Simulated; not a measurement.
## How much does C in Ta(100), 2x2 scatter?

The cell holds 73 atoms: 72 Ta and 1 C. Its edges and angles: a = 6.605 Å, b = 6.605 Å, c = 29.723 Å, α = 90.0°, β = 90.0°, γ = 90.0°. It derives from Ta. Regions: lead, 40 atoms (40 Ta); scattering region, 33 atoms (32 Ta and 1 C). The structure is stacked along c, and the current runs across the ab planes.

```yaml
method: plane-wave DFT, PBE, PAW files; relaxation with the lead's layers held; PAW set soft_1 (and 2 further levels or steps)
program: unnamed code
settings_of_one_run: cutoff 420 eV, 4×4×1 k-mesh, Fermi-Dirac occupations, smearing width 0.1 eV, face Ta(100), defect C, site octahedral interstitial, lateral cell 2x2, PAW set soft 1
cost: 3 runs, 72 min in all on 4 threads of Arm Neoverse N1, shared host (the runs of this entry)
notes: The program’s warnings: slots ram shed and symmetry narrowed by constraints. Spin-orbit coupling is left out, which matters for Ta.
share_of_channels_that_pass_rigid: 0.798
area_resistance_rigid: 0.139 fΩ m²
resistivity_per_at_from_the_area_resistance_times_3_over_4_rigid: 2.53 µΩ cm
share_of_channels_that_pass_relaxed: 0.633
area_resistance_relaxed: 0.319 fΩ m²
resistivity_per_at_from_the_area_resistance_times_3_over_4_relaxed: 5.80 µΩ cm
```

The plane of defects adds 0.32 fΩ m². Scaled to one atomic per cent that is 7.7 µΩ cm as it stands and 5.8 with the factor 3/4 for isotropic scattering on a spherical Fermi surface; with the reflection in place of the resistance taken as linear in the density it would be 3.7. These are rough estimates of the dilute value, not bounds. One C in each 2x2 cell reflects 37 % of the lead's channels.

[Logs are printed without paths, hosts, clocks, repeated set-up lines and the standing remarks that a program may print on its own settings, such as how far it seeks lower states.]

[Hosts, paths, dates, database ids (printed as entryN), source tags and the programs' standing remarks are cut or masked in the printed files.]
